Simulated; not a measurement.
# Dielectric response of SrGeO3 (001), SrO faces films, part 2 of 4

Aim: the electronic and static ε of perovskite SrGeO3 (001), SrO faces from films of several thicknesses in a field.

Plane-wave DFT, PBEsol, built-in PAW.

So far. Step 2 (Relaxation, 12 atoms, units 2): The gap is 1.83 eV, with the valence edge 3.73 eV and the conduction edge 1.90 eV under the upper vacuum level.

## (3) Atoms held, 12 atoms, units 2, field 0.05 V/Å

A sawtooth potential applies the field, turning back in the middle of the vacuum. With the dipole correction the typed value is the field outside the slab. The induced dipole is small, so the SCF threshold is tight.

Contents of input.yaml:

```yaml
crystal:
  lattice:
    - [3.8, 0.0, 0.0]
    - [0.0, 3.8, 0.0]
    - [0.0, 0.0, 25.6]
  atoms:
    - { symbol: Sr, position: [0.0, 0.0, 0.3574952682] }
    - { symbol: O, position: [0.5, 0.5, 0.3511382039] }
    - { symbol: Ge, position: [0.5, 0.5, 0.4244845553] }
    - { symbol: O, position: [0.0, 0.5, 0.4259096098] }
    - { symbol: O, position: [0.5, 0.0, 0.4259096098] }
    - { symbol: Sr, position: [0.0, 0.0, 0.5000000001] }
    - { symbol: O, position: [0.5, 0.5, 0.4999999999] }
    - { symbol: Ge, position: [0.5, 0.5, 0.5755154446] }
    - { symbol: O, position: [0.0, 0.5, 0.5740903903] }
    - { symbol: O, position: [0.5, 0.0, 0.5740903903] }
    - { symbol: Sr, position: [0.0, 0.0, 0.6425047316] }
    - { symbol: O, position: [0.5, 0.5, 0.6488617962] }
kpoints:
  mp_grid: { grid: [10, 10, 1] }
hamiltonian:
  xc: pbesol
scf:
  occupations: { method: fermi_dirac, width: 0.03 }
  convergence: { dr2_threshold: 1.0e-10 }
efield:
  axis: 3
  dipole_correction: true
  ramp_position: 0.97
  ramp_width: 0.06
  amplitude: 0.05
output:
  write_potential: true
  write_density: true
  volumetric_format: npy
```

Command:

```
$ dft run input.yaml --threads 4 --pin off --max-ram 12288MiB --backend cpu --events-out ev --progress --plain --runs-dir out
```

Numbers of over 12 decimals in the logs are rounded to 6 here.

Log:

```text
[...]
Crystal: 12 atoms, lattice volume = 369.664 Å³
Basis set: ecut = 420 eV, 7229 PW (Γ)
Bands: 62, of which v1, the nominal top of the filled ones, is band 50 counted from 1 (49 counted from 0)
Symmetry: 8 space group operations
k-points: 21 of 100
[...]
SCF iter   1: F=—  HF=-22930.764956 eV  |F-HF|=—  |Δ(HF+E_count)|=         —  Δρ=9.13e-2  dr2=3.45e1  ethr=3.10e-3  p=0.044 e·Å  D=2.14e-2 V/Å  ΔV_dip=-0.55 eV  dr2_dipole=4.19e-4  V_vac-E_F(+/−)=10.73/10.12 eV  ⟨swp⟩=11.6  Hψ=7749  notcnv=0  defer=18
[...]
SCF iter  14: F=-22919.923852 eV  HF=-22919.923852 eV  |F-HF|=2.55e-11  |Δ(HF+E_count)|=  4.37e-11  Δρ=1.29e-7  dr2=4.14e-11  ethr=1.00e-12  p=0.033 e·Å  D=1.59e-2 V/Å  ΔV_dip=-0.41 eV  dr2_dipole=1.03e-12  V_vac-E_F(+/−)=3.13/2.37 eV  ⟨swp⟩=24.2  Hψ=8472  notcnv=0
SCF 1 converged in 14 iterations: F = -22919.923852 eV  dr2 = 4.14e-11
[...]
SCF converged after 14 iterations
Free energy (F): -22919.923852 eV
[...]
Internal energy: -22919.923852 eV  (E = F + TS)
E sigma→0 (E₀):  -22919.923852 eV
Fermi energy:    2.586571 eV
Dipole field:    D = 0.015927 V/Å  (p = 0.032538 e·Å, saw-weighted, corrected)
Work function:   not extracted (applied field tilts the vacuum); planar V_es + V_field profile in the machine report
[...]
--- Band table (eV; the first three rows and the last of 21) ---
  k-point 0: bands = [... 46 lower, 1.1137, 1.1137, 1.2535, 1.2535, 3.4546, 4.4369, 4.8308, 5.4917, ... 8 higher]
  k-point 1: bands = [... 46 lower, 1.0495, 1.0503, 1.1983, 1.2343, 3.7269, 4.5480, 4.9228, 5.5906, ... 8 higher]
  k-point 2: bands = [... 46 lower, 0.8840, 1.0560, 1.2087, 1.2981, 4.4049, 4.8725, 5.2041, 5.8871, ... 8 higher]
  k-point 20: bands = [... 46 lower, 1.4343, 1.4953, 1.5628, 1.5628, 7.2918, 7.2918, 7.6369, 7.6369, ... 8 higher]
```

Elapsed: 28 s, on 4 threads of Arm Neoverse V1, shared host; peak memory 1 GiB; 1.8 min of CPU time.

Numbers from this step:

| Property | Result |
| --- | --- |
| gap on the k-mesh | 1.823 eV |
| dipole along the normal | 0.03254 e·Å |

The dipole is 0.0325 e·Å, and the gap on the mesh 1.823 eV.

## (4) Single point, 12 atoms, units 2, field -0.05 V/Å

input.yaml: that of step 3 with these lines changed.

```diff
@@ -30,3 +30,3 @@
   ramp_width: 0.06
-  amplitude: 0.05
+  amplitude: -0.05
 output:
```

Log:

```text
[...]
Crystal: 12 atoms, lattice volume = 369.664 Å³
Basis set: ecut = 420 eV, 7229 PW (Γ)
Bands: 62, of which v1, the nominal top of the filled ones, is band 50 counted from 1 (49 counted from 0)
Symmetry: 8 space group operations
k-points: 21 of 100
[...]
k-point 0: bands = [... 46 lower, 1.1137, 1.1137, 1.2535, 1.2535, 3.4546, 4.4369, 4.8308, 5.4917, ... 8 higher]
  k-point 1: bands = [... 46 lower, 1.0495, 1.0503, 1.1983, 1.2343, 3.7269, 4.5480, 4.9228, 5.5906, ... 8 higher]
  k-point 2: bands = [... 46 lower, 0.8840, 1.0560, 1.2087, 1.2981, 4.4049, 4.8725, 5.2041, 5.8871, ... 8 higher]
  k-point 20: bands = [... 46 lower, 1.4343, 1.4953, 1.5628, 1.5628, 7.2918, 7.2918, 7.6369, 7.6369, ... 8 higher]
[key lines of the parts left out:]
SCF converged after 14 iterations
Free energy (F): -22919.923852 eV
Fermi energy:    2.586570 eV
Dipole field:    D = -0.015927 V/Å  (p = -0.032538 e·Å, saw-weighted, corrected)
```

Run time: 29 s. Hardware: 4 threads; peak memory 1 GiB; 1.9 min of CPU time.

The dipole is -0.0325 e·Å, and the gap on the mesh 1.823 eV.

## (5) Response with the atoms held, 12 atoms, units 2

This step: plane-wave DFT, PBEsol, built-in PAW; response to a field along the normal, atoms held.

The two fields give this film's response with the atoms held: the electronic part.

Numbers from this step:

* equivalent conductor thickness p/(ε₀AE): 8.155 Å
* distance between the outer atoms: 7.622 Å
* thickness: 9.5 Å

Local field over the applied field, running mean. From the potentials at -0.05 and 0.05 V/Å; running mean over 3.8 Å, taken twice. The local field over applied field by z:

z (Å), local field over applied field and a bar from the least value:
```
      4.5      0.975 ##############################
      5.0      0.959 #############################
      5.5      0.923 ############################
      6.0      0.872 ##########################
      6.5      0.808 #######################
      7.0      0.731 ####################
      7.5      0.643 #################
      8.0      0.549 #############
      8.5      0.458 ##########
      9.0      0.379 #######
      9.5      0.315 ####
     10.0      0.266 ##
     10.5      0.232 #
     11.0      0.212 
     11.5      0.203 
     12.0      0.202 
     12.5      0.203 
     13.0      0.203 
     13.5      0.202 
     14.0      0.203 
     14.5      0.209 
     15.0      0.227 #
     15.5      0.258 ##
     16.0      0.304 ####
     16.5      0.365 ######
     17.0      0.441 #########
     17.5      0.530 #############
     18.0      0.624 ################
     18.5      0.714 ####################
     19.0      0.794 #######################
     19.5      0.860 ##########################
     20.0      0.914 ############################
     20.5      0.953 #############################
     21.0      0.976 ##############################
```

The induced electron density oscillates, so the rows of the table below give means over windows of 0.5 Å about each position, cut where the curve ends. Its maxima inside the range that stand out by 2 % of the span (Å: e/Å³ per V/Å): 8.25: 0.00365, 9.24: 4.0e-4, 10.38: 8.3e-4, 11.09: -1.1e-4, 12.23: 0.00114, 12.94: 2.6e-4, 14.08: 0.00114, 14.79: 4.3e-4, 15.93: 9.7e-4, 16.64: 1.7e-4. Its minima: 8.96: -1.7e-4, 9.67: -9.7e-4, 10.81: -4.3e-4, 11.52: -0.00114, 12.66: -2.6e-4, 13.37: -0.00114, 14.51: 1.1e-4, 15.22: -8.3e-4, 16.36: -4.0e-4, 17.35: -0.00365.

Electrons, planar mean, per unit field. The induced electron density by z; means over each step:

```csv
z (Å),induced electron density (e/Å³ per V/Å)
4.5,9.2e-6
5.0,2.5e-5
5.5,6.5e-5
6.0,1.6e-4
6.5,4.0e-4
7.0,9.0e-4
7.5,0.00195
8.0,0.00326
8.5,0.00250
9.0,2.1e-4
9.5,-4.5e-4
10.0,-1.3e-4
10.5,3.8e-4
11.0,-2.9e-4
11.5,-8.7e-4
12.0,6.0e-4
12.5,2.9e-4
13.0,-1.0e-4
13.5,-8.1e-4
14.0,7.2e-4
14.5,4.0e-4
15.0,-1.6e-4
15.5,-1.8e-4
16.0,6.3e-4
16.5,-1.3e-4
17.0,-0.00191
17.5,-0.00341
18.0,-0.00220
18.5,-0.00107
19.0,-4.7e-4
19.5,-2.0e-4
20.0,-7.8e-5
20.5,-3.0e-5
21.0,-1.1e-5
```

By hand: between -0.05 and 0.05 V/Å the dipole changes by 0.06508 e·Å, a slope of 0.6508 e·Å²/V. A perfect conductor of thickness t has p = ε₀AEt, so t = 180.95 × 0.6508 / 14.440 = 8.15 Å (e/ε₀ = 180.95 V·Å, A in Å²).

The induced dipole is that of a conductor 8.15 Å thick.

## (6) Field on, atoms free, 12 atoms, field 0.03 V/Å

This step: plane-wave DFT, PBEsol, built-in PAW.

Now the atoms may follow the field. A weak field makes forces of meV/Å to tens of meV/Å, so the force tolerance is set well below the usual one.

input.yaml: that of step 4 with these lines changed.

```diff
@@ -30,3 +30,6 @@
   ramp_width: 0.06
-  amplitude: -0.05
+  amplitude: 0.03
+relax:
+  f_tol: 0.0006
+  max_steps: 70
 output:
```

Log:

```text
[...]
Crystal: 12 atoms, lattice volume = 369.664 Å³
Basis set: ecut = 420 eV, 7229 PW (Γ), exchange–correlation on 54×54×360 points (8 copies of the dense FFT grid, shifted against one another)
Bands: 62, of which v1, the nominal top of the filled ones, is band 50 counted from 1 (49 counted from 0)
Symmetry: 8 space group operations
k-points: 21 of 100
[...]
SCF iter   1: F=—  HF=-22930.764085 eV  |F-HF|=—  |Δ(HF+E_count)|=         —  Δρ=9.13e-2  dr2=3.45e1  ethr=3.10e-3  p=0.026 e·Å  D=1.29e-2 V/Å  ΔV_dip=-0.33 eV  dr2_dipole=1.51e-4  V_vac-E_F(+/−)=10.62/10.25 eV  ⟨swp⟩=11.5  Hψ=7674  notcnv=0  defer=22
[...]
SCF iter  14: F=-22919.923259 eV  HF=-22919.923259 eV  |F-HF|=5.82e-11  |Δ(HF+E_count)|=  1.82e-10  Δρ=1.25e-7  dr2=4.20e-11  ethr=1.00e-12  p=0.020 e·Å  D=9.56e-3 V/Å  ΔV_dip=-0.24 eV  dr2_dipole=1.99e-12  V_vac-E_F(+/−)=2.99/2.53 eV  ⟨swp⟩=8.0  Hψ=7860  notcnv=0
SCF 1 converged in 14 iterations: F = -22919.923259 eV  dr2 = 4.20e-11
[...]
relax step   1: F+E_penalty+E_count = -22919.92325905 eV  Δ(F+E_penalty+E_count) = +0.000e0 eV  max|allowed force component| = 2.723e-2 eV/Å  Δτ_max = 0.0000 Å  (14 SCF iters, accepted)
[...]
SCF iter   9: F=-22919.923176 eV  HF=-22919.923176 eV  |F-HF|=2.66e-10  |Δ(HF+E_count)|=  4.69e-10  Δρ=5.67e-8  dr2=1.22e-11  ethr=1.00e-12  p=0.028 e·Å  D=1.39e-2 V/Å  ΔV_dip=-0.35 eV  dr2_dipole=3.44e-13  V_vac-E_F(+/−)=2.93/2.59 eV  ⟨swp⟩=8.0  Hψ=7717  notcnv=0
SCF 2 converged in 9 iterations: F = -22919.923176 eV  dr2 = 1.22e-11
[...]
relax step   2: F+E_penalty+E_count = -22919.92317601 eV  Δ(F+E_penalty+E_count) = +8.304e-5 eV  max|allowed force component| = 3.209e-2 eV/Å  Δτ_max = 0.0041 Å  (9 SCF iters, rejected (line search))
SCF iter   1: F=—  HF=-22919.923801 eV  |F-HF|=—  |Δ(HF+E_count)|=         —  Δρ=1.27e-4  dr2=1.46e-4  ethr=1.85e-6  p=0.028 e·Å  D=1.39e-2 V/Å  ΔV_dip=-0.35 eV  dr2_dipole=8.39e-5  V_vac-E_F(+/−)=2.93/2.59 eV  ⟨swp⟩=4.6  Hψ=2610  notcnv=0  defer=121
[...]
SCF iter   8: F=-22919.923314 eV  HF=-22919.923314 eV  |F-HF|=1.38e-10  |Δ(HF+E_count)|=  6.15e-10  Δρ=1.63e-7  dr2=7.11e-11  ethr=1.00e-12  p=0.023 e·Å  D=1.13e-2 V/Å  ΔV_dip=-0.29 eV  dr2_dipole=1.79e-12  V_vac-E_F(+/−)=2.96/2.55 eV  ⟨swp⟩=8.9  Hψ=8198  notcnv=0
SCF 3 converged in 8 iterations: F = -22919.923314 eV  dr2 = 7.11e-11
relax step   3: F+E_penalty+E_count = -22919.92331385 eV  Δ(F+E_penalty+E_count) = -5.480e-5 eV  max|allowed force component| = 1.203e-2 eV/Å  Δτ_max = 0.0015 Å  (8 SCF iters, accepted)
[...]
relax step   4: F+E_penalty+E_count = -22919.92331353 eV  Δ(F+E_penalty+E_count) = +3.165e-7 eV  max|allowed force component| = 8.994e-3 eV/Å  Δτ_max = 0.0008 Å  (7 SCF iters, rejected (line search))
[...]
relax step   5: F+E_penalty+E_count = -22919.92331954 eV  Δ(F+E_penalty+E_count) = -5.685e-6 eV  max|allowed force component| = 1.156e-3 eV/Å  Δτ_max = 0.0004 Å  (7 SCF iters, accepted)
SCF iter   1: F=—  HF=-22919.923305 eV  |F-HF|=—  |Δ(HF+E_count)|=         —  Δρ=8.17e-6  dr2=2.02e-7  ethr=4.12e-9  p=0.024 e·Å  D=1.15e-2 V/Å  ΔV_dip=-0.30 eV  dr2_dipole=2.03e-10  V_vac-E_F(+/−)=2.96/2.56 eV  ⟨swp⟩=4.0  Hψ=3380  notcnv=0  defer=119
[...]
SCF iter   5: F=-22919.923320 eV  HF=-22919.923320 eV  |F-HF|=3.64e-11  |Δ(HF+E_count)|=  1.53e-10  Δρ=1.81e-7  dr2=7.65e-11  ethr=1.00e-12  p=0.024 e·Å  D=1.15e-2 V/Å  ΔV_dip=-0.30 eV  dr2_dipole=1.79e-13  V_vac-E_F(+/−)=2.96/2.56 eV  ⟨swp⟩=7.0  Hψ=8547  notcnv=0
SCF 6 converged in 5 iterations: F = -22919.923320 eV  dr2 = 7.65e-11
relax step   6: F+E_penalty+E_count = -22919.92331970 eV  Δ(F+E_penalty+E_count) = -1.659e-7 eV  max|allowed force component| = 1.683e-4 eV/Å  Δτ_max = 0.0001 Å  (5 SCF iters, accepted)
NSCF: frozen V_eff on 21 k-points
the search or the solves at the SCF's close seem to have found levels that the self-consistency loop had missed (the run counts 2). By its estimate they hold under 1e-12 electrons; where the run keeps them, the occupations were computed again with them
[...]
SCF converged after 5 iterations
Free energy (F): -22919.923320 eV
[...]
Internal energy: -22919.923320 eV  (E = F + TS)
E sigma→0 (E₀):  -22919.923320 eV
Fermi energy:    2.587021 eV
Dipole field:    D = 0.011527 V/Å  (p = 0.023547 e·Å, saw-weighted, corrected)
Work function:   not extracted (applied field tilts the vacuum); planar V_es + V_field profile in the machine report
[...]
--- Forces (eV/Å), atoms counted from 1 ---
  atom   1  Sr    -0.00000000    -0.00000000    -0.00000511
  atom   2  O      0.00000000    -0.00000000     0.00004159
  atom   3  Ge    -0.00000000     0.00000000    -0.00012026
  atom   4  O     -0.00000000     0.00000000     0.00001244
  atom   5  O      0.00000000    -0.00000000     0.00001244
  atom   6  Sr    -0.00000000     0.00000000    -0.00001227
  atom   7  O     -0.00000000    -0.00000000    -0.00016813
  atom   8  Ge     0.00000000     0.00000000     0.00005771
  atom   9  O      0.00000000     0.00000000     0.00003684
  atom  10  O     -0.00000000     0.00000000     0.00003684
  atom  11  Sr    -0.00000000     0.00000000    -0.00002980
  atom  12  O      0.00000000    -0.00000000     0.00013971
  max |Σ_I F_I| component: 1.99e-6 eV/Å
--- Band table (eV; the first three rows and the last of 21) ---
  k-point 0: bands = [... 46 lower, 1.1210, 1.1210, 1.2460, 1.2460, 3.4563, 4.4621, 4.8152, 5.5745, ... 8 higher]
  k-point 1: bands = [... 46 lower, 1.0535, 1.0561, 1.1915, 1.2300, 3.7291, 4.5743, 4.9044, 5.6737, ... 8 higher]
  k-point 2: bands = [... 46 lower, 0.8894, 1.0503, 1.2139, 1.2926, 4.4111, 4.8974, 5.1807, 5.9707, ... 8 higher]
  k-point 20: bands = [... 46 lower, 1.4420, 1.4883, 1.5619, 1.5619, 7.2988, 7.2988, 7.6314, 7.6314, ... 8 higher]
--- Relaxed structure (6 steps of the walk, 4 accepted, 0 SCFs on fresh bases) ---
  F+E_penalty+E_count = -22919.92331970 eV   max|allowed force component| = 1.683e-4 eV/Å
  atoms:
    - { symbol: Sr, position: [0, 0, 0.357534] }
    - { symbol: O, position: [0.500000, 0.500000, 0.351108] }
    - { symbol: Ge, position: [0.500000, 0.500000, 0.424487] }
    - { symbol: O, position: [0, 0.500000, 0.425885] }
    - { symbol: O, position: [0.500000, 0, 0.425885] }
    - { symbol: Sr, position: [0, 0, 0.500031] }
    - { symbol: O, position: [0.500000, 0.500000, 0.499978] }
    - { symbol: Ge, position: [0.500000, 0.500000, 0.575529] }
    - { symbol: O, position: [0, 0.500000, 0.574078] }
    - { symbol: O, position: [0.500000, 0, 0.574078] }
    - { symbol: Sr, position: [0, 0, 0.642558] }
    - { symbol: O, position: [0.500000, 0.500000, 0.648846] }
```

It took 82 s on 4 threads; peak memory 0.92 GiB; 5.3 min of CPU time.

Hardly anything moved in the relaxation; the energy changed by under 0.2 meV an atom.

This step gave:

```yaml
gap_on_the_k_mesh: 1.825 eV
dipole_along_the_normal: 0.02355 e·Å
```

The relaxation took 6 steps and lowered the energy by 6.1e-5 eV; the largest force on the free atoms ends at 1.7e-4 eV/Å.

The dipole is 0.0235 e·Å, and the gap on the mesh 1.825 eV.

## (7) Field on, atoms free, 12 atoms, field -0.03 V/Å

The opposite sign, again from the field-free geometry; the difference of the two cancels what relaxes without a field.

input.yaml: that of step 6 with these lines changed.

```diff
@@ -30,3 +30,3 @@
   ramp_width: 0.06
-  amplitude: 0.03
+  amplitude: -0.03
 relax:
```

Log:

```text
[...]
Crystal: 12 atoms, lattice volume = 369.664 Å³
Basis set: ecut = 420 eV, 7229 PW (Γ), exchange–correlation on 54×54×360 points (8 copies of the dense FFT grid, shifted against one another)
Bands: 62, of which v1, the nominal top of the filled ones, is band 50 counted from 1 (49 counted from 0)
Symmetry: 8 space group operations
k-points: 21 of 100
[...]
- { symbol: O, position: [0, 0.500000, 0.425922] }
    - { symbol: O, position: [0.500000, 0, 0.425922] }
    - { symbol: Sr, position: [0, 0, 0.499969] }
    - { symbol: O, position: [0.500000, 0.500000, 0.500022] }
    - { symbol: Ge, position: [0.500000, 0.500000, 0.575513] }
    - { symbol: O, position: [0, 0.500000, 0.574115] }
    - { symbol: O, position: [0.500000, 0, 0.574115] }
    - { symbol: Sr, position: [0, 0, 0.642466] }
    - { symbol: O, position: [0.500000, 0.500000, 0.648892] }
[key lines of the parts left out:]
SCF converged after 5 iterations
Free energy (F): -22919.923320 eV
Fermi energy:    2.587023 eV
Dipole field:    D = -0.011527 V/Å  (p = -0.023548 e·Å, saw-weighted, corrected)
```

It took 85 s on 4 threads; peak memory 0.92 GiB.

Hardly anything moved in the relaxation; the energy changed by under 0.2 meV an atom.

The relaxation took 6 steps and lowered the energy by 6.1e-5 eV; the largest force on the free atoms ends at 2.1e-4 eV/Å.

The dipole is -0.0235 e·Å, and the gap on the mesh 1.825 eV.

## (8) Response with the atoms relaxed, 12 atoms, units 2

This step: plane-wave DFT, PBEsol, built-in PAW; response to a field along the normal, atoms relaxed.

The two relaxed runs give the static response.

This step gave:

- equivalent conductor thickness p/(ε₀AE): 9.836 Å

Local field over the applied field, running mean. From the potentials at -0.03 and 0.03 V/Å; running mean over 3.8 Å, taken twice. The local field over applied field by z:

```csv
z (Å),local field over applied field
4.5,0.980
5.0,0.978
5.5,0.944
6.0,0.861
6.5,0.770
7.0,0.667
7.5,0.561
8.0,0.448
8.5,0.330
9.0,0.202
9.5,0.125
10.0,0.0995
10.5,0.0746
11.0,0.0590
11.5,0.0475
12.0,0.0520
12.5,0.0640
13.0,0.0655
13.5,0.0545
14.0,0.0469
14.5,0.0562
15.0,0.0711
15.5,0.0937
16.0,0.119
16.5,0.180
17.0,0.305
17.5,0.425
18.0,0.539
18.5,0.646
19.0,0.750
19.5,0.843
20.0,0.930
20.5,0.975
21.0,0.982
```

The induced dipole is that of a conductor 9.84 Å thick.

(Part 2 of 4 ends here.)

[Logs are printed without paths, hosts, clocks, repeated set-up lines and the standing remarks that a program may print on its own settings, such as how far it seeks lower states.]

[Hosts, paths, dates, database ids (printed as entryN), source tags and the programs' standing remarks are cut or masked in the printed files.]

[Maps of the electrostatic potential energy from the program leave out the sawtooth potential of an applied field or a dipole correction, so their vacuum need not be flat; planar profiles and work functions include it.]
